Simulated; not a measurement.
# How well the gap of NaScSe2 (I-III-VI2 or I-V-VI2 ordering, started on the rocksalt lattice) (I4_1/amd) can be computed

Aim: a best estimate of the quasiparticle gap of NaScSe2 (I-III-VI2 or I-V-VI2 ordering, started on the rocksalt lattice) (I4_1/amd), with each correction and its cost laid out.

Method: density functionals, hybrids, G0W0, plane waves, PAW.

The structure was built from a prototype and need not be the compound's stable phase.

## Step 1: Starting point

The structure is tetragonal, space group I4_1/amd (No. 141). Conventional cell: a = 5.893 Å, b = 5.893 Å, c = 11.785 Å, α = 90.00°, β = 90.00°, γ = 90.00°. Nearest to Na lie 6 Se at 2.95 Å. Nearest to Se lie 3 Na at 2.95 Å and 3 Sc at 2.95 Å. Sc has 6 Se at 2.95 Å nearest. It derives from Na1Sc1Se2. Farther neighbours and most contacts between anions are not listed.

The start is a generated structure, not a measured one. The default PAW set here is soft_2. Its files were made with PBE.

## Step 2: Relaxing the structure

A relaxation at this level of theory: leftover forces would pass straight into the levels.

This step: DFT, PBE, plane waves, PAW.

input.yaml

```yaml
crystal:
  lattice:
    - [-2.9462985, 2.9462985, 5.892597]
    - [2.9462985, -2.9462985, 5.892597]
    - [2.9462985, 2.9462985, -5.892597]
  atoms:
    - { symbol: Na, position: [0.75, 0.25, 0.5] }
    - { symbol: Se, position: [0.5, 0.0, 0.5] }
    - { symbol: Na, position: [0.0, 0.0, 0.0] }
    - { symbol: Se, position: [0.75, 0.75, 0.0] }
    - { symbol: Sc, position: [0.25, 0.75, 0.5] }
    - { symbol: Se, position: [0.0, 0.5, 0.5] }
    - { symbol: Sc, position: [0.5, 0.5, 0.0] }
    - { symbol: Se, position: [0.25, 0.25, 0.0] }
kpoints:
  mp_grid: { grid: [6, 6, 6] }
hamiltonian:
  xc: pbe
scf:
  occupations: { method: fermi_dirac, width: 0.02 }
relax:
  f_tol: 0.01
  max_steps: 100
  cell: {}
```

Started as:

```bash
dft run input.yaml --threads 4 --pin off --max-ram 17510MiB --backend cpu --events-out ev --progress --plain --runs-dir out
```

Numbers of over 12 decimals in the logs are rounded to 6 here.

The program printed:

```text
Engine: dft, aarch64-unknown-linux-gnu
Pseudopotentials: kind: paw
Pseudopotential: Na, paw, valence charge 9, recommended cutoff 420 eV (normal), Na.paw
Pseudopotential: Se, paw, valence charge 16, recommended cutoff 420 eV (normal), Se.paw
Pseudopotential: Sc, paw, valence charge 11, recommended cutoff 420 eV (normal), Sc.paw
Functional definition: PBE
  parameter kappa = 0.804
  parameter beta = 0.066725
  exchange = pbe_x(kappa = kappa, mu = beta*pi^2/3)
  correlation = pbe_c(beta = beta)
Crystal: 8 atoms, lattice volume = 204.607 Å³
Basis set: ecut = 420 eV, 3931 PW (Γ), exchange–correlation on 100×100×100 points (8 copies of the dense FFT grid, shifted against one another)
Bands: 63, of which v1, the nominal top of the filled ones, is band 52 counted from 1 (51 counted from 0)
Symmetry: 16 space group operations
Space group: I41/amd (ITA 141), of the structure as read, at distance tolerance 5.9e-5 Å
k-points: 30 of 216
Non-local potential: Na, projectors of the file, l = 0: 3, l = 1: 2, l = 2: 1
Non-local potential: Se, projectors of the file, l = 0: 2, l = 1: 2, l = 2: 3, l = 3: 1
Non-local potential: Sc, projectors of the file, l = 0: 3, l = 1: 2, l = 2: 3, l = 3: 1
PAW form: soft (Blöchl's): semilocal exchange-correlation on the pseudo side does not see the compensation charge
PAW one-centre angular grid: Na, 110 points (default); XC on 64 Gauss nodes
PAW one-centre angular grid: Se, 590 points (default); XC on 64 Gauss nodes
PAW one-centre angular grid: Sc, 590 points (default); XC on 64 Gauss nodes
Initial density: superposition of atomic densities (neutral atoms: chi_scale 0, normalization atom), corrected by the library's trained network
Initial wavefunctions: pseudopotential atomic-orbital guess
Functional: x = pbe(κ = 0.804, μ = 0.219515), c = pbe(β = 0.066725)
SCF iter   1: F=—  HF=-29131.769131 eV  |F-HF|=—  |Δ(HF+E_count)|=         —  Δρ=1.18e-3  dr2=2.29e-3  ethr=1.77e-3  ⟨swp⟩=6.6  Hψ=6156  notcnv=0
preconditioner: auto → Resta (q_TF=auto, 2.437 Å⁻¹)  ε∞=6.1  [insulator: Δε(μ)=0.970 eV  Ē_g=6.491 eV  σ=0.020 eV  W_gap=1.00  n_scr=44 (ndim 8)  ℏωp=14.7 eV  f_vac=0.010  D(μ)=0.00/eV (n_scr^D=0)  ε∞_Penn≈6.1]
SCF iter   2: F=—  HF=-29131.770523 eV  |F-HF|=—  |Δ(HF+E_count)|=   1.39e-3  Δρ=6.75e-4  dr2=1.05e-3  ethr=2.20e-6  ⟨swp⟩=2.0  Hψ=3706  notcnv=0  defer=26
SCF iter   3: F=—  HF=-29131.770743 eV  |F-HF|=—  |Δ(HF+E_count)|=   2.20e-4  Δρ=1.40e-4  dr2=3.53e-5  ethr=1.01e-6  ⟨swp⟩=3.0  Hψ=3099  notcnv=0  defer=26
SCF iter   4: F=—  HF=-29131.770739 eV  |F-HF|=—  |Δ(HF+E_count)|=   4.02e-6  Δρ=6.82e-5  dr2=1.03e-5  ethr=3.39e-8  ⟨swp⟩=2.0  Hψ=3219  notcnv=0  defer=26
[...]
basis re-selected at this cell: Δ(F+E_penalty+E_count) = +1.513e-3 eV, ΔP = +0.002 GPa vs the last step (what re-selecting the basis moved, of the pressure what is left beyond the Pulay correction that the steps carried, after the strain that the cell walked since its last selection, with what the two solves' SCF thresholds leave and, on support functions, any second-order correction that the steps lacked; it is no measure of the basis error at this ecutwfc). The dense FFT grid was sized anew with the basis: this SCF ran on 48×48×48 points, the steps before it on 50×50×50, so part of this shift can come from that change (see relax.cell in the input reference). [rest of the remark cut]
SCF converged after 7 iterations
Free energy (F): -29132.820628 eV
Harris-Foulkes:  -29132.820628 eV  (|F-HF|=3.64e-12)
Internal energy: -29132.820628 eV  (E = F + TS)
E sigma→0 (E₀):  -29132.820628 eV
Fermi energy:    7.631993 eV
--- Per-component energies (eV) ---
  E_band       = -2267.452911
  E_kinetic    = 1242.030069
  E_local      = -13884.478924  (includes V_loc(G=0)·N_el)
  E_nonlocal   = -1995.171668
  E_hartree    = 6278.515589
  E_xc         = -709.007018
  E_vxc        = -758.540153  (∫ρ·V_xc dr)
  E_paw        = -10078.158648  (= ΣΔE_a)
  E_vpaw       = 571.679003  (= ΣTr[D̂ρ^β])
  E_aug_tail   = -0.002417  (compensation charges beyond the density's cutoff)
  E_ewald      = -9986.547610
  E_smearing   = -0.000000  (= −TS)
  E_closure    = -0.000000  (closes the sum)
  Σ components = -29132.820628   (vs F -29132.820628, Δ=0.00e0)
--- Forces (eV/Å), atoms counted from 1 ---
  atom   1  Na     0.00000000    -0.00000000     0.00000000
  atom   2  Se     0.00000000     0.00000000    -0.00020854
  atom   3  Na     0.00000000    -0.00000000     0.00000000
  atom   4  Se     0.00000000     0.00000000    -0.00020854
  atom   5  Sc     0.00000000     0.00000000     0.00000000
  atom   6  Se     0.00000000     0.00000000     0.00020854
  atom   7  Sc     0.00000000     0.00000000     0.00000000
  atom   8  Se     0.00000000    -0.00000000     0.00020854
  max |Σ_I F_I| component: 2.73e-18 eV/Å
--- Stress (GPa, compression-positive) ---
       -0.019466       0.000000      -0.000000
        0.000000      -0.019466      -0.000000
        0.000000       0.000000      -0.011639
  P = ⅓ Tr σ = -0.0169 GPa (-0.169 kbar)
--- Relaxed structure (5 steps of the walk, 5 accepted, 1 SCFs on fresh bases) ---
  F+E_penalty+E_count = -29132.82062756 eV   max|allowed force component| = 2.085e-4 eV/Å   (the final SCF, on the basis selected at the relaxed cell)
  cell:  # Å, volume = 183.2617 Å³
    - [-2.808926, 2.808926, 5.806723]
    - [2.808926, -2.808926, 5.806723]
    - [2.808926, 2.808926, -5.806723]
  atoms:
    - { symbol: Na, position: [0.75, 0.25, 0.5] }
    - { symbol: Se, position: [0.480491, -0.019509, 0.5] }
    - { symbol: Na, position: [1.0855642796655657e-18, 1.0855642796655652e-18, 0] }
    - { symbol: Se, position: [0.730491, 0.730491, 0] }
    - { symbol: Sc, position: [0.25, 0.75, 0.5] }
    - { symbol: Se, position: [0.019509, 0.519509, 0.5] }
    - { symbol: Sc, position: [0.500000, 0.500000, 0] }
    - { symbol: Se, position: [0.269509, 0.269509, 0] }
```

Elapsed: 37 s, on 4 threads of Arm Neoverse V1, shared host; peak memory 0.83 GiB; 2.2 min of CPU time.

Relaxation path:

```csv
step,energy less that of the first step (eV),largest force component (eV/Å),pressure (GPa),volume (Å³)
1,0.0000,1.1492,-6.37,204.61
2,-1.0144,0.0299,-0.02,182.65
3,-1.0426,0.0569,-0.14,182.67
4,-1.0512,0.0193,0.13,182.81
5,-1.0514,0.0003,-0.02,183.26
6*,-1.0499,0.0002,-0.02,183.26
```

Relaxation steps marked * repeat the geometry before them on a plane-wave basis chosen anew for their cell, so energy and pressure can jump there.

The run keeps the 16 symmetry operations that it works with, so distortions that break them were not tested.

```csv
"conventional cell, symmetrised",before,after,change
a (Å),5.893,5.618,-4.7 %
b (Å),5.893,5.618,-4.7 %
c (Å),11.785,11.613,-1.5 %
volume (Å³/atom),25.58,22.91,-10.4 %
```

The atoms that moved most (Å, as changes of fractional coordinates times the final cell):

```csv
atom,dx,dy,dz,length
Se4,0.000,0.000,-0.227,0.227
Se2,0.000,0.000,-0.227,0.227
Se6,0.000,0.000,0.227,0.227
Se8,0.000,0.000,0.227,0.227
```

## Step 3: PBE bands

Levels along a band path, at the cheap level, show where the edges lie and whether the meshes to come will hold them.

input.yaml

```yaml
crystal:
  lattice:
    - [-2.8089257967, 2.8089257967, 5.8067233058]
    - [2.8089257967, -2.8089257967, 5.8067233058]
    - [2.8089257967, 2.8089257967, -5.8067233058]
  atoms:
    - { symbol: Na, position: [0.75, 0.25, 0.5] }
    - { symbol: Se, position: [0.4804907752, -0.0195092248, 0.5] }
    - { symbol: Na, position: [0.0, 0.0, 0.0] }
    - { symbol: Se, position: [0.7304907752, 0.7304907752, 0.0] }
    - { symbol: Sc, position: [0.25, 0.75, 0.5] }
    - { symbol: Se, position: [0.0195092248, 0.5195092248, 0.5] }
    - { symbol: Sc, position: [0.5, 0.5, 0.0] }
    - { symbol: Se, position: [0.2695092248, 0.2695092248, 0.0] }
kpoints:
  mp_grid: { grid: [6, 6, 6] }
  band_path:
    path:
      - [[0.0, 0.0, 0.0], [0.0, 0.0, 0.5], [0.25, 0.25, 0.25], [0.0, 0.5, 0.0], [0.0, 0.0, 0.0], [0.5, 0.5, -0.5], [0.3125, 0.6875, -0.3125]]
      - [[-0.3125, 0.3125, 0.3125], [0.0, 0.0, 0.0]]
      - [[0.0, 0.0, 0.5], [-0.125, 0.125, 0.5]]
      - [[0.5, 0.5, -0.125], [0.5, 0.5, -0.5]]
    npoints: 10
hamiltonian:
  xc: pbe
scf:
  occupations: { method: fermi_dirac, width: 0.02 }
  n_extra_bands: 6
output:
  eigenvalues: true
  forces: true
  stress: true
  write_density: true
  write_potential: true
  elf: true
  volumetric_format: npy
```

The program printed:

```text
[...]
Crystal: 8 atoms, lattice volume = 183.262 Å³
Basis set: ecut = 420 eV, 3579 PW (Γ), exchange–correlation on 96×96×96 points (8 copies of the dense FFT grid, shifted against one another)
Bands: 58, of which v1, the nominal top of the filled ones, is band 52 counted from 1 (51 counted from 0)
Symmetry: 16 space group operations
[...]
k-points: 30 of 216
[...]
SCF iter   1: F=—  HF=-29132.819637 eV  |F-HF|=—  |Δ(HF+E_count)|=         —  Δρ=1.14e-3  dr2=1.65e-3  ethr=1.77e-3  ⟨swp⟩=5.9  Hψ=5994  notcnv=0
[...]
SCF iter   6: F=-29132.820628 eV  HF=-29132.820628 eV  |F-HF|=9.23e-8  |Δ(HF+E_count)|=   4.95e-7  Δρ=5.83e-6  dr2=6.65e-8  ethr=9.62e-11  ⟨swp⟩=7.9  Hψ=11907  notcnv=0
SCF 1 converged in 6 iterations: F = -29132.820628 eV  dr2 = 6.65e-8
[...]
NSCF: frozen V_eff on 94 k-points
SCF converged after 6 iterations
Free energy (F): -29132.820628 eV
[...]
Internal energy: -29132.820628 eV  (E = F + TS)
E sigma→0 (E₀):  -29132.820628 eV
Fermi energy:    7.632052 eV
[...]
--- Forces (eV/Å), atoms counted from 1 ---
  atom   1  Na    -0.00000000    -0.00000000    -0.00000000
  atom   2  Se    -0.00000000    -0.00000000    -0.00016926
  atom   3  Na     0.00000000     0.00000000     0.00000000
  atom   4  Se    -0.00000000     0.00000000    -0.00016926
  atom   5  Sc     0.00000000     0.00000000    -0.00000000
  atom   6  Se     0.00000000     0.00000000     0.00016926
  atom   7  Sc    -0.00000000    -0.00000000     0.00000000
  atom   8  Se     0.00000000     0.00000000     0.00016926
  max |Σ_I F_I| component: 4.34e-19 eV/Å
--- Stress (GPa, compression-positive) ---
       -0.019349      -0.000000      -0.000000
       -0.000000      -0.019349       0.000000
       -0.000000      -0.000000      -0.011511
  P = ⅓ Tr σ = -0.0167 GPa (-0.167 kbar)
--- Band table (eV; the first three rows and the last of 30) ---
  k-point 0: bands = [... 48 lower, 6.0824, 7.0367, 7.0367, 7.0544, 8.2007, 9.0102, 9.0212, 9.0212, ... 2 higher]
  k-point 1: bands = [... 48 lower, 6.0496, 6.1414, 6.6631, 6.7945, 8.7113, 9.0190, 9.0467, 9.1913, ... 2 higher]
  k-point 2: bands = [... 48 lower, 5.5924, 6.0297, 6.4651, 6.5827, 9.1180, 9.3850, 9.3860, 9.4874, ... 2 higher]
  k-point 29: bands = [... 48 lower, 5.8505, 5.8505, 6.4057, 6.4057, 8.5881, 8.5881, 8.8764, 8.8764, ... 2 higher]
```

The job ended after 16 s (4 threads; peak memory 0.94 GiB; 53 s of CPU time).

Reading the cycles: dr2 is the Hartree energy of the density residual (eV), the measure of convergence; HF is the Harris–Foulkes estimate of the energy, which meets the free energy F at convergence.

This step gave:

| Item | Value |
| --- | --- |
| pressure | -0.01674 GPa |
| filled bands | 52 |
| gap | 1.146 eV |
| valence top at | Γ |
| conduction bottom at | Γ |
| least direct gap | 1.146 eV |

The gap is direct, at Γ.

Electronic bands along the path, in eV, zero at the top of the highest nominally filled band:

```csv
point,band 49,band 50,band 51,band 52,band 53,band 54,band 55,band 56
Γ,-0.97,-0.02,-0.02,0.00,1.15,1.96,1.97,1.97
halfway,-1.52,-0.84,-0.59,-0.50,1.91,2.13,2.15,2.26
X,-1.49,-1.49,-0.26,-0.26,2.30,2.30,2.65,2.65
halfway,-1.29,-1.29,-0.29,-0.29,2.33,2.33,2.58,2.58
P,-1.16,-1.16,-0.33,-0.33,2.39,2.39,2.48,2.48
halfway,-1.42,-0.75,-0.69,-0.62,1.97,2.30,2.37,2.47
N,-1.51,-1.03,-0.95,-0.51,1.82,2.15,2.30,2.33
halfway,-1.25,-1.17,-0.42,-0.27,1.76,1.90,2.03,2.23
Γ,-0.97,-0.02,-0.02,0.00,1.15,1.96,1.97,1.97
halfway,-0.93,-0.82,-0.36,-0.36,1.26,1.83,2.00,2.00
M,-1.20,-1.20,-0.65,-0.65,1.53,1.53,1.82,1.82
halfway,-1.14,-0.94,-0.86,-0.79,1.48,1.71,1.85,2.11
S,-1.08,-0.98,-0.95,-0.93,1.55,2.10,2.27,2.42
jump to S0,-1.08,-0.98,-0.95,-0.93,1.55,2.10,2.27,2.42
halfway,-1.26,-1.20,-0.44,-0.40,1.78,2.08,2.22,2.23
Γ,-0.97,-0.02,-0.02,0.00,1.15,1.96,1.97,1.97
jump to X,-1.49,-1.49,-0.26,-0.26,2.30,2.30,2.65,2.65
halfway,-1.48,-1.48,-0.30,-0.30,2.26,2.26,2.62,2.62
R,-1.44,-1.44,-0.39,-0.39,2.14,2.14,2.54,2.54
jump to G,-1.44,-1.44,-0.39,-0.39,2.14,2.14,2.54,2.54
halfway,-1.14,-1.14,-0.71,-0.71,1.67,1.67,2.05,2.05
M,-1.20,-1.20,-0.65,-0.65,1.53,1.53,1.82,1.82
```

Valence density in the ac plane of the conventional cell at fractional y = 0.000, with atoms of Na and Se and Sc within 0.2 Å of it. It is the smooth field of the valence electrons, not physical close to the nuclei.

Ten steps, logarithmic in the rise over the least value, from '0' (0 e/Å³) to '9' (32 e/Å³), each cell a mean:
```
7510013564210037
2100001111100001
0000000000000000
0000000000000000
2210001342000112
8521004786100147
9731003775101258
6421000121000135
2110000000000012
1100000000000001
4310011222100024
6531124785210146
6521125997311146
3200013554210013
1100001221100001
2210000111000112
7521002443101137
9731114665311258
6421014665201135
1110001332000011
0000000111000000
0000011222100000
4200013675210013
8610125997310047
```
Columns run along a (5.6 Å), rows up along c (11.6 Å), edges of the conventional cell, whose origin can differ from the input's. Atoms in or near the plane, at fractional coordinates: Na at (0.50, 0.75), Se at (0.50, 0.48), Na at (0.00, 0.00), Se at (0.00, 0.73), Sc at (0.50, 0.25), Se at (0.50, 0.02), Sc at (0.00, 0.50), Se at (0.00, 0.27).

Electrostatic potential energy in the ac plane of the conventional cell at fractional y = 0.000, with atoms of Na and Se and Sc within 0.2 Å of it. With pseudopotentials it is smooth inside the atoms' cores, unlike the true potential.

Ten even steps from '_' (-54 eV) to '@' (11 eV), each cell a mean:
```
..==%%@@@@%%****##**##@@@@@@##::
%%%%@@@@@@@@@@%%%%%%@@@@@@@@@@%%
@@@@@@@@@@@@@@@@@@@@@@@@@@@@@@@@
@@@@@@@@@@@@@@@@@@@@@@@@@@@@@@@@
####@@@@@@@@%%****##@@@@@@@@%%##
######@@@@@@**____--%%@@@@%%**##
%%##**@@@@@@##::..==%%@@@@##**%%
##**%%@@@@@@@@%%%%%%@@@@@@%%##**
%%%%@@@@@@@@@@@@@@@@@@@@@@@@@@%%
%%%%@@@@@@@@@@@@@@@@@@@@@@@@@@%%
==++##@@@@@@%%######@@@@@@%%**==
__..**%%@@%%**########@@@@##--__
__::**%%@@##**%%%%##**%%@@##==..
**##%%@@@@%%##**##**##@@@@%%##**
%%@@@@@@@@@@@@%%%%%%@@@@@@@@@@@@
##%%@@@@@@@@@@%%%%%%@@@@@@@@%%##
##**##@@@@%%**==--++##@@@@%%**##
%%##**%%@@##--____..**%%@@##**%%
##**##@@@@##==..__::**%%@@%%####
%%%%@@@@@@%%##****##%%@@@@@@@@%%
@@@@@@@@@@@@@@%%%%@@@@@@@@@@@@@@
@@@@@@@@@@@@%%####%%@@@@@@@@@@@@
**##@@@@@@%%**####**##@@@@@@%%**
__--%%@@@@##**%%%%##**@@@@@@**__
```
Columns run along a (5.6 Å; values clipped at the 3rd and 97th percentile), rows up along c (11.6 Å), edges of the conventional cell, whose origin can differ from the input's. Atoms in or near the plane, at fractional coordinates: Na at (0.50, 0.75), Se at (0.50, 0.48), Na at (0.00, 0.00), Se at (0.00, 0.73), Sc at (0.50, 0.25), Se at (0.50, 0.02), Sc at (0.00, 0.50), Se at (0.00, 0.27).

## Step 4: PBE+SOC

Spin-orbit coupling can split or shift the edges; a non-collinear run measures by how much.

This step: DFT, PBE with spin-orbit coupling, plane waves, PAW.

input.yaml, the sections that differ from step 3:

```yaml
kpoints:
  mp_grid: { grid: [6, 6, 6] }
  band_path:
    path:
      - [0.0, 0.0, 0.0]
      - [0.0, 0.0, 0.5]
      - [0.25, 0.25, 0.25]
      - [0.0, 0.5, 0.0]
      - [0.5, 0.5, -0.5]
      - [0.3125, 0.6875, -0.3125]
      - [-0.3125, 0.3125, 0.3125]
      - [-0.125, 0.125, 0.5]
    npoints: 1
scf:
  occupations: { method: fermi_dirac, width: 0.02 }
  n_extra_bands: 12
magnetization:
  noncollinear: true
  spin_orbit: true
# crystal, hamiltonian, output: as in step 3
```

The program printed:

```text
[...]
non-collinear run that drives no moment, with spin-orbit: no starting moment large enough to seed its density (crystal.atoms[].spin), no starting occupations that ask for one, no magnetisation constraint and no magnetic field, so the semilocal B_xc is pinned to zero
Crystal: 8 atoms, lattice volume = 183.262 Å³
[...]
k-point 0: bands = [... 100 lower, 7.1710, 7.1710, 7.1865, 7.1865, 8.2018, 8.2018, 9.0085, 9.0085, ... 8 higher]
  k-point 1: bands = [... 100 lower, 6.6263, 6.6263, 6.8672, 6.8672, 8.7126, 8.7126, 9.0164, 9.0164, ... 8 higher]
  k-point 2: bands = [... 100 lower, 6.4750, 6.4750, 6.5984, 6.5984, 9.1194, 9.1194, 9.3851, 9.3851, ... 8 higher]
  k-point 29: bands = [... 100 lower, 6.4226, 6.4226, 6.4226, 6.4226, 8.5893, 8.5893, 8.5893, 8.5893, ... 8 higher]
[key lines of the parts left out:]
SCF converged after 10 iterations
Magnetization: |M| = 0.0000 μB,  M = (+0.0000, +0.0000, +0.0000) μB
Free energy (F): -29133.625489 eV
Fermi energy:    7.696406 eV
P = ⅓ Tr σ = -0.0098 GPa (-0.098 kbar)
```

Run time: 83 s. Hardware: 4 threads; peak memory 2.1 GiB; 5.4 min of CPU time.

Numbers from this step:

```
pressure             : -0.009766 GPa
gap                  : 1.015 eV
valence top at       : Γ
conduction bottom at : Γ
least direct gap     : 1.015 eV
```

The gap stands −0.13 eV against PBE.

## Step 5: HSE06

The screened hybrid is the usual rung above semilocal functionals: a quarter of exact exchange, cut off beyond a few ångström.

This step: DFT, HSE06, plane waves, PAW.

input.yaml, as its differences from that of step 4:

```diff
@@ -15,3 +15,3 @@
 kpoints:
-  mp_grid: { grid: [6, 6, 6] }
+  mp_grid: { grid: [4, 4, 4] }
   band_path:
@@ -28,16 +28,7 @@
 hamiltonian:
-  xc: pbe
+  xc: hse06
 scf:
-  occupations: { method: fermi_dirac, width: 0.02 }
-  n_extra_bands: 12
-magnetization:
-  noncollinear: true
-  spin_orbit: true
+  occupations: { method: fixed }
+  n_extra_bands: 6
 output:
   eigenvalues: true
-  forces: true
-  stress: true
-  write_density: true
-  write_potential: true
-  elf: true
-  volumetric_format: npy
```

The program printed:

```text
[...]
davidson cushion auto → on  (no smearing: the cushion is to keep the highest requested band from converging to the state above it; pin scf.eigensolver.cushion to override)
Crystal: 8 atoms, lattice volume = 183.262 Å³
Basis set: ecut = 420 eV, 3579 PW (Γ)
Bands: 58, of which v1, the nominal top of the filled ones, is band 52 counted from 1 (51 counted from 0)
Symmetry: 16 space group operations
[...]
k-points: 13 of 64
[...]
Fermi energy:    6.533029 eV
[...]
--- Band table (eV; the first three rows and the last of 13) ---
  k-point 0: bands = [... 48 lower, 5.4618, 6.5255, 6.5330, 6.5330, 8.6047, 9.5597, 9.5597, 9.6115, ... 2 higher]
  k-point 1: bands = [... 48 lower, 4.8572, 5.6293, 5.9286, 5.9843, 9.5123, 9.7177, 9.7601, 9.9598, ... 2 higher]
  k-point 2: bands = [... 48 lower, 4.9049, 4.9049, 6.2490, 6.2490, 10.0061, 10.0061, 10.3568, 10.3568, ... 2 higher]
  k-point 12: bands = [... 48 lower, 5.2634, 5.2634, 5.8322, 5.8322, 9.0796, 9.0796, 9.2608, 9.2608, ... 2 higher]
[key lines of the parts left out:]
Free energy (F): -29140.525457 eV
```

The job ended after 3.4 min (4 threads; peak memory 4.4 GiB; 12 min of CPU time).

Numbers from this step:

| Quantity | Value |
| --- | --- |
| gap | 2.072 eV |
| valence top at | Γ |
| conduction bottom at | Γ |
| least direct gap | 2.072 eV |

The gap stands +0.93 eV against PBE.

[end of part 1 of 2]

[Paths, hosts, dates, memory and timing lines, banners, echoed tables and standing remarks are left out of the program output.]

[Logs are printed without paths, hosts, clocks, repeated set-up lines and the standing remarks that a program may print on its own settings, such as how far it seeks lower states.]

[Runs of the session that timed out or met a known fault of the program may be left out.]

[Cells called generated may have been cut or substituted from an entry of the Crystallography Open Database or the Materials Project.]

[Hosts, paths, dates, database ids (printed as entryN), source tags and the programs' standing remarks are cut or masked in the printed files.]
